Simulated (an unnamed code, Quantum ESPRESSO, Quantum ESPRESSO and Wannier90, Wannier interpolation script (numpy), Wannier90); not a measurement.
## free-standing square Re monolayer, spacing 2.74 A: anomalous Hall and Nernst conductivities from Wannier functions

Wanted: a Wannier model of free-standing square Re monolayer, spacing 2.74 A with spin–orbit coupling, checked against the run, and its Hall response.

Calculated with Quantum ESPRESSO and Wannier90; PBE, plane waves, spinors with spin–orbit coupling; Wannier interpolation.

## 1. The structure

The cell holds 1 atom: 1 Re. Cell: a = 2.740 Å, b = 2.740 Å, c = 14.000 Å, α = 90.0°, β = 90.0°, γ = 90.0°. model lattice. Vacuum lies along c.

Structure file:

```cif
data_structure
_symmetry_space_group_name_H-M 'P 1'
_symmetry_Int_Tables_number 1
_cell_length_a 2.7400
_cell_length_b 2.7400
_cell_length_c 14.0000
_cell_angle_alpha 90.000
_cell_angle_beta 90.000
_cell_angle_gamma 90.000
_cell_volume 105.11
loop_
_atom_site_label
_atom_site_type_symbol
_atom_site_fract_x
_atom_site_fract_y
_atom_site_fract_z
_atom_site_occupancy
Re1 Re 0.00000 0.00000 0.50000 1
```

 

## 2. The state with spin–orbit coupling

Anomalous and spin Hall currents need spin–orbit coupling here, so the states are spinors from the start. The run fixes the density and the energy scale for the windows of the Wannier step. With the coupling on, the direction of the moments lowers the symmetry and decides which components may be finite.

Starting order: parallel moments, majority spin along (0.00, 0.00, 1.00).

File scf.in:

```
&control
  calculation = 'scf', prefix = 'w', outdir = './tmp', pseudo_dir = './pseudo'
/
&system
  ibrav = 0, nat = 1, ntyp = 1
  ecutwfc = 61
  occupations = 'smearing', smearing = 'mp', degauss = 0.009996
  nbnd = 29
  noncolin = .true., lspinorb = .true.
  starting_magnetization(1) = 0.100, angle1(1) = 0.0000, angle2(1) = 0.0000
/
&electrons
  conv_thr = 1e-09, mixing_beta = 0.7, mixing_mode = 'plain', electron_maxstep = 100
/
CELL_PARAMETERS angstrom
 2.74000000 0.00000000 0.00000000
 0.00000000 2.74000000 0.00000000
 0.00000000 0.00000000 14.00000000
ATOMIC_SPECIES
 Re 1.0 Re.upf
ATOMIC_POSITIONS crystal
 Re 0.00000000 0.00000000 0.50000000
K_POINTS automatic
 8 8 1 0 0 0
```

The run is started by

```
$ OMP_NUM_THREADS=1 mpirun -n 2 pw.x -nk 2 -in scf.in > scf.out
```

Output:

```text
[excerpt: banner, timings and solver notes left out]
Program PWSCF v.7.5 starts
     bravais-lattice index     =            0
     lattice parameter (alat)  =       5.1778  a.u.
     unit-cell volume          =     709.2931 (a.u.)^3
     number of atoms/cell      =            1
     number of atomic types    =            1
     number of electrons       =        15.00
     number of Kohn-Sham states=           29
     kinetic-energy cutoff     =      61.0000  Ry
     charge density cutoff     =     244.0000  Ry
     scf convergence threshold =      1.0E-09
     mixing beta               =       0.7000
     number of iterations used =            8  plain     mixing
     Exchange-correlation= PBE
                           (   1   4   3   4   0   0   0)
     Noncollinear calculation with spin-orbit
     celldm(1)=   5.177850  celldm(2)=   0.000000  celldm(3)=   0.000000
     celldm(4)=   0.000000  celldm(5)=   0.000000  celldm(6)=   0.000000
     crystal axes: (cart. coord. in units of alat)
               a(1) = (   1.000000   0.000000   0.000000 )
               a(2) = (   0.000000   1.000000   0.000000 )
               a(3) = (   0.000000   0.000000   5.109489 )
     reciprocal axes: (cart. coord. in units 2 pi/alat)
               b(1) = (  1.000000  0.000000  0.000000 )
               b(2) = (  0.000000  1.000000  0.000000 )
               b(3) = (  0.000000  0.000000  0.195714 )
     PseudoPot. # 1 for Re read from file:
     ./pseudo/Re.upf
     Pseudo is Norm-conserving + core correction, Zval = 15.0
     Generated using ONCVPSP code by D. R. Hamann
     atomic species   valence    mass     pseudopotential
     Re               15.00     1.00000     Re( 1.00)
     16 Sym. Ops., with inversion, found
   Cartesian axes
     site n.     atom                  positions (alat units)
         1        Re     tau(   1) = (   0.0000000   0.0000000   2.5547445  )
     number of k points=    15  Methfessel-Paxton smearing, width (Ry)=  0.0100
                       cart. coord. in units 2pi/alat
        k(    1) = (   0.0000000   0.0000000   0.0000000), wk =   0.0156250
        k(    2) = (   0.0000000   0.1250000   0.0000000), wk =   0.0625000
        k(    3) = (   0.0000000   0.2500000   0.0000000), wk =   0.0625000
        k(    4) = (   0.0000000   0.3750000   0.0000000), wk =   0.0625000
        k(    5) = (   0.0000000  -0.5000000   0.0000000), wk =   0.0312500
        k(    6) = (   0.1250000   0.1250000   0.0000000), wk =   0.0625000
        k(    7) = (   0.1250000   0.2500000   0.0000000), wk =   0.1250000
        k(    8) = (   0.1250000   0.3750000   0.0000000), wk =   0.1250000
[... cut ...]
          k = 0.2500-0.5000 0.0000 (  5698 PWs)   bands (ev):
   -80.8933 -80.5762 -50.7078 -50.6912 -40.0230 -39.9535 -39.6389 -39.4805
    -3.6738  -3.5275  -3.1728  -2.7158  -1.7649  -1.6103  -1.2880  -1.2528
    -0.6177   0.1763   3.3406   3.5517   5.8007   6.1369   6.7366   7.5394
     8.8035   9.0011   9.5929   9.7080   9.9424
          k = 0.3750 0.3750 0.0000 (  5675 PWs)   bands (ev):
   -80.8852 -80.5679 -50.7264 -50.7116 -40.0644 -39.9050 -39.7700 -39.5189
    -4.3811  -4.2139  -2.7348  -2.2727  -2.2263  -1.7078  -0.9531   0.3343
     0.7610   0.9719   2.0466   2.2885   7.0209   7.6281   8.1774   8.4857
     9.0819   9.2503  10.3323  10.4830  10.6292
          k = 0.3750-0.5000 0.0000 (  5638 PWs)   bands (ev):
   -80.8794 -80.5621 -50.7404 -50.7269 -40.1135 -39.9254 -39.8055 -39.5238
    -4.6940  -4.5263  -2.8840  -2.3990  -2.2600  -1.7404  -0.8100   0.5108
     1.3365   1.5616   4.6241   4.8533   5.8623   6.1850   8.3795   9.2849
     9.3191   9.4906  10.9676  11.0977  11.3854
          k =-0.5000-0.5000 0.0000 (  5652 PWs)   bands (ev):
   -80.8736 -80.5562 -50.7542 -50.7419 -40.1581 -39.9217 -39.8645 -39.5326
    -5.0547  -4.8880  -2.8437  -2.4745  -2.3601  -1.9289  -0.6801   0.6769
     3.8919   4.1664   4.4410   4.6443   6.0102   6.2855   9.4074   9.5018
     9.5477   9.8583  10.4357  10.6304  11.8037
     the Fermi energy is    -1.0885 ev
!    total energy              =    -173.64347515 Ry
     estimated scf accuracy    <          5.4E-10 Ry
     smearing contrib. (-TS)   =       0.00005254 Ry
     internal energy E=F+TS    =    -173.64352769 Ry
     The total energy is F=E-TS. E is the sum of the following terms:
     one-electron contribution =    -397.09343111 Ry
     hartree contribution      =     194.73710701 Ry
     xc contribution           =     -34.31247745 Ry
     ewald contribution        =      63.02527386 Ry
     total magnetization       =     0.00    -0.00     0.93 Bohr mag/cell
     absolute magnetization    =     0.94 Bohr mag/cell
     convergence has been achieved in  24 iterations
     XML data file, charge density, pseudopotentials, collected wavefunctions
     Called by init_run:
     Called by electrons:
     Called by c_bands:
     Called by *egterg:
     Called by h_psi:
                                        0.00s GPU  (     784 calls)
     General routines
     Parallel routines
=------------------------------------------------------------------------------=
   JOB DONE.
=------------------------------------------------------------------------------=
=------------------------------------------------------------------------------=
   JOB DONE.
=------------------------------------------------------------------------------=
```

Wall time 3 min (2 MPI ranks of Arm Neoverse N1, shared host); 6.1 min of CPU time.

Numbers from this step:

```
Fermi energy           : -1.089 eV
magnetization          : 0, 0, 0.93 μB
absolute magnetization : 0.94 μB
```

Spin moment in the sphere by atom:

```
atom  x (μB)  y (μB)  z (μB)   size
 Re1   0.000   0.000   0.638  0.638
```

The run ends ferromagnetic, in the typed pattern.

## 3. States along a path

A path that lies mostly off the mesh serves as the test of the interpolation.

File bands.in:

```
&control
  calculation = 'bands', prefix = 'w', outdir = './tmp', pseudo_dir = './pseudo', verbosity = 'low'
/
&system
  ibrav = 0, nat = 1, ntyp = 1
  ecutwfc = 61
  occupations = 'smearing', smearing = 'mp', degauss = 0.009996
  nbnd = 29
  noncolin = .true., lspinorb = .true.
  starting_magnetization(1) = 0.100, angle1(1) = 0.0000, angle2(1) = 0.0000
/
&electrons
  conv_thr = 1e-09, mixing_beta = 0.7, mixing_mode = 'plain', electron_maxstep = 100, diago_full_acc = .true.
/
CELL_PARAMETERS angstrom
 2.74000000 0.00000000 0.00000000
 0.00000000 2.74000000 0.00000000
 0.00000000 0.00000000 14.00000000
ATOMIC_SPECIES
 Re 1.0 Re.upf
ATOMIC_POSITIONS crystal
 Re 0.00000000 0.00000000 0.50000000
K_POINTS crystal_b
4
 0.00000000 0.00000000 0.00000000 10
 0.00000000 0.50000000 0.00000000 10
 0.50000000 0.50000000 0.00000000 10
 0.00000000 0.00000000 0.00000000 10
```

The run is started by

```
$ OMP_NUM_THREADS=1 mpirun -n 2 pw.x -nk 2 -in bands.in > bands.out
```

Output:

```text
[excerpt: banner, timings and solver notes left out]
[banner, memory and clock lines left out]
     bravais-lattice index     =            0
     lattice parameter (alat)  =       5.1778  a.u.
     unit-cell volume          =     709.2931 (a.u.)^3
     number of atoms/cell      =            1
     number of atomic types    =            1
     number of electrons       =        15.00
     number of Kohn-Sham states=           29
     kinetic-energy cutoff     =      61.0000  Ry
     charge density cutoff     =     244.0000  Ry
     Exchange-correlation= PBE
[...]
0.2293   0.7892   0.8165   1.3308   1.9208   2.1332   3.8626   4.0053
     4.8217   4.9658   5.5681   5.7433   8.2649
          k = 0.0000 0.0000 0.0000 (  5753 PWs)   bands (ev):
   -80.9534 -80.6367 -50.5613 -50.5305 -39.7868 -39.4626 -39.4205 -39.1622
    -7.0409  -6.8842  -4.6705  -4.4776  -2.9979  -1.8608  -0.2648   0.1779
     0.2543   0.5042   0.7475   1.0474   2.0512   2.2965   3.7678   3.9099
     4.6936   4.8328   5.4774   5.6536   8.1356
     XML data file, pseudopotentials, collected wavefunctions
                                        0.00s GPU  (     909 calls)
                                        0.00s GPU  (     909 calls)
```

Wall time 1.9 min (2 MPI ranks); 3.8 min of CPU time.

## 4. States on the Wannier mesh

This interface needs every point of a uniform mesh, without symmetry, and many empty states for the outer window.

File nscf.in:

```
&control
  calculation = 'nscf', prefix = 'w', outdir = './tmp', pseudo_dir = './pseudo', verbosity = 'low'
/
&system
  ibrav = 0, nat = 1, ntyp = 1
  ecutwfc = 61
  occupations = 'smearing', smearing = 'mp', degauss = 0.009996
  nbnd = 89
  noncolin = .true., lspinorb = .true.
  starting_magnetization(1) = 0.100, angle1(1) = 0.0000, angle2(1) = 0.0000
  nosym = .true., noinv = .true.
/
&electrons
  conv_thr = 1e-09, mixing_beta = 0.7, mixing_mode = 'plain', electron_maxstep = 100, diago_full_acc = .true.
/
CELL_PARAMETERS angstrom
 2.74000000 0.00000000 0.00000000
 0.00000000 2.74000000 0.00000000
 0.00000000 0.00000000 14.00000000
ATOMIC_SPECIES
 Re 1.0 Re.upf
ATOMIC_POSITIONS crystal
 Re 0.00000000 0.00000000 0.50000000
K_POINTS crystal
25
 0.0000000000 0.0000000000 0.0000000000 0.04000000
 0.0000000000 0.2000000000 0.0000000000 0.04000000
 0.0000000000 0.4000000000 0.0000000000 0.04000000
 ... (the rest of the uniform mesh)
```

The run is started by

```
$ OMP_NUM_THREADS=1 mpirun -n 2 pw.x -nk 2 -in nscf.in > nscf.out
```

Output:

```text
[excerpt: banner, timings and solver notes left out]
[banner, memory and clock lines left out]
     bravais-lattice index     =            0
     lattice parameter (alat)  =       5.1778  a.u.
     unit-cell volume          =     709.2931 (a.u.)^3
     number of atoms/cell      =            1
     number of atomic types    =            1
     number of electrons       =        15.00
     number of Kohn-Sham states=           89
     kinetic-energy cutoff     =      61.0000  Ry
     charge density cutoff     =     244.0000  Ry
[...]
20.8208  21.1141  21.2004  21.4365  21.5955  21.6696  21.6970  21.7966
    21.8369  21.9425  23.2451  23.4585  23.8264  23.9919  24.4844  24.5102
    25.1037  25.2595  25.4743  25.7522  26.8852  27.1416  27.3264  27.4307
    27.6468  27.7020  28.4740  28.7420  28.8896  29.0106  29.5695  29.8306
    29.8584
     the Fermi energy is    -0.9310 ev
     (compare with:    -1.0885 eV, computed in scf)
     XML data file, pseudopotentials, collected wavefunctions
                                        0.00s GPU  (     841 calls)
                                        0.00s GPU  (     841 calls)
```

Run time: 6.7 min. Hardware: 2 MPI ranks.

## 5. Overlaps, projections and spin matrices

Overlaps between neighbouring points give spreads and the position operator; the spin matrices serve the spin current.

File pw2wan.in:

```
&inputpp
  outdir = './tmp', prefix = 'w', seedname = 'w'
  write_mmn = .true., write_amn = .true., write_spn = .true., spn_formatted = .true.
/
```

The run is started by

```
$ OMP_NUM_THREADS=1 mpirun -n 2 pw2wannier90.x -in pw2wan.in > pw2wannier90.out
```

Output:

```text
[excerpt: banner, timings and solver notes left out]
[banner, memory and clock lines left out]
     Reading nscf_save data
     ./tmp/w.save/
     IMPORTANT: XC functional enforced from input :
     Exchange-correlation= PBE
                           (   1   4   3   4   0   0   0)
     Any further DFT definition will be discarded
     Please, verify this is what you really want
     Reading collected, re-writing distributed wavefunctions
      Spin CASE ( non-collinear )
  Wannier mode is: standalone
  -----------------
  *** Reading nnkp
  -----------------
[...]
0.000000    0.000000    2.554745  1  1  1    1.000000
[... cut ...]
  *** Compute  A projections
  Number of local k points =       25
  AMN calculated
  ---------------
  *** Compute  M
  ---------------
  Number of local k points =       25
  MMN calculated
  ------------------
  *** Compute  Spin
  ------------------
  Number of local k points =       25
  SPIN calculated
  *** Orbital terms are not computed
  *** SHC terms are not computed
  ----------------
  *** Write bands
  ----------------
  *** Plot info is not printed
  *** Parity info is not printed
  ------------
  *** Stop pp
  ------------
     Internal routines:
     Internal routines:
```

It took 45 s on 2 MPI ranks; 89 s of CPU time.

## 6. Subspace and localisation

Wannier90 first disentangles the subspace, then fixes the gauge.

File w.win:

```
num_wann = 18
num_bands = 81
exclude_bands = 1-8
dis_win_max = 26.86
dis_froz_max = 1.91
dis_num_iter = 200
dis_conv_tol = 1e-7
dis_mix_ratio = 0.8
num_iter = 200
conv_tol = 1e-6
conv_window = 4
num_print_cycles = 50
guiding_centres = true
spinors = true
spn_formatted = true
write_u_matrices = true
begin projections
f=0.000000,0.000000,0.500000:s;p;d
end projections
begin unit_cell_cart
ang
 2.74000000 0.00000000 0.00000000
 0.00000000 2.74000000 0.00000000
 0.00000000 0.00000000 14.00000000
end unit_cell_cart
begin atoms_frac
Re 0.00000000 0.00000000 0.50000000
end atoms_frac
mp_grid = 5 5 1
begin kpoints
 0.0000000000 0.0000000000 0.0000000000
 0.0000000000 0.2000000000 0.0000000000
 0.0000000000 0.4000000000 0.0000000000
 ... (the rest of the uniform mesh)
end kpoints
```

The run is started by

```
$ OMP_NUM_THREADS=1 mpirun -n 2 wannier90.x w > wannier90.out
```

Output:

```text
[excerpt: banners, tables of k-points and intermediate centres left out]
                                    SYSTEM
                                    ------
                              Lattice Vectors (Ang)
                    a_1     2.740000   0.000000   0.000000
                    a_2     0.000000   2.740000   0.000000
                    a_3     0.000000   0.000000  14.000000
                   Unit Cell Volume:     105.10640  (Ang^3)
                        Reciprocal-Space Vectors (Ang^-1)
                    b_1     2.293133   0.000000   0.000000
                    b_2     0.000000   2.293133   0.000000
                    b_3     0.000000   0.000000   0.448799
 *----------------------------------------------------------------------------*
 |   Site       Fractional Coordinate          Cartesian Coordinate (Ang)     |
 +----------------------------------------------------------------------------+
 | re   1   0.00000   0.00000   0.50000   |    0.00000   0.00000   7.00000    |
 *----------------------------------------------------------------------------*
                                ------------
                                K-POINT GRID
                                ------------
[... cut ...]
 Final State
  WF centre and spread    1  ( -0.357161, -0.366639, -6.481931 )     1.43357603
  WF centre and spread    2  (  0.375664,  0.374225,  6.488934 )     1.39418557
  WF centre and spread    3  ( -0.357110, -0.366141,  6.478351 )     1.43439811
  WF centre and spread    4  (  0.374993,  0.373845, -6.483566 )     1.39479335
  WF centre and spread    5  (  0.442787, -0.251828, -6.288322 )     1.50438677
  WF centre and spread    6  ( -0.455602,  0.281326,  6.322171 )     1.42777179
  WF centre and spread    7  ( -0.281358,  0.441982, -6.315705 )     1.50177870
  WF centre and spread    8  (  0.276209, -0.454488,  6.315848 )     1.42740668
  WF centre and spread    9  (  0.025408, -0.049588, -6.999847 )     1.07708650
  WF centre and spread   10  (  0.017599, -0.003749,  6.999771 )     1.12383959
  WF centre and spread   11  (  0.444228, -0.252213,  6.291520 )     1.50502135
  WF centre and spread   12  ( -0.456760,  0.277210, -6.322311 )     1.42820527
  WF centre and spread   13  ( -0.277219,  0.442445,  6.313981 )     1.50152273
  WF centre and spread   14  (  0.273583, -0.455918, -6.317286 )     1.42834135
  WF centre and spread   15  ( -0.040153, -0.001938,  6.999891 )     0.95515947
  WF centre and spread   16  (  0.014887,  0.028413, -6.999877 )     0.94087208
  WF centre and spread   17  (  0.409415,  0.414378, -6.997896 )     1.39013753
  WF centre and spread   18  ( -0.431057, -0.431092,  6.996336 )     1.40002038
  Sum of centres and spreads ( -0.001646,  0.000231,  0.000063 )    24.26850325
         Spreads (Ang^2)       Omega I      =    19.800846369
        ================       Omega D      =     0.011361384
                               Omega OD     =     4.456295495
    Final Spread (Ang^2)       Omega Total  =    24.268503247
 Writing checkpoint file w.chk... done
 *---------------------------------------------------------------------------*
 |                               PLOTTING                                    |
 *---------------------------------------------------------------------------*
 *===========================================================================*
 *===========================================================================*
 All done: wannier90 exiting
```

Wannier90's subspace iteration was stopped at its cap, which is common practice; the check of the interpolation is the first test of the model.

Read from the output:

```yaml
gauge_invariant_spread: 19.80 Å²
diagonal_spread: 0.01136 Å²
off_diagonal_spread: 4.456 Å²
total_spread: 24.27 Å²
```

(Part 1 of 4 ends here.)

[Logs and program files are shortened in this print: banners, set-up blocks, solver, clock and traceback lines can be left out without a mark of their own.]

[Logs are printed without paths, hosts, clocks, repeated set-up lines and the standing remarks that a program may print on its own settings, such as how far it seeks lower states.]

[Hosts, paths, dates, database ids (printed as entryN), source tags and the programs' standing remarks are cut or masked in the printed files.]

[Where a cell is said to come from a database of computed structures, the database is the Materials Project.]

[Lattice constants of own cells that a recipe calls measured were typed without a cited source.]
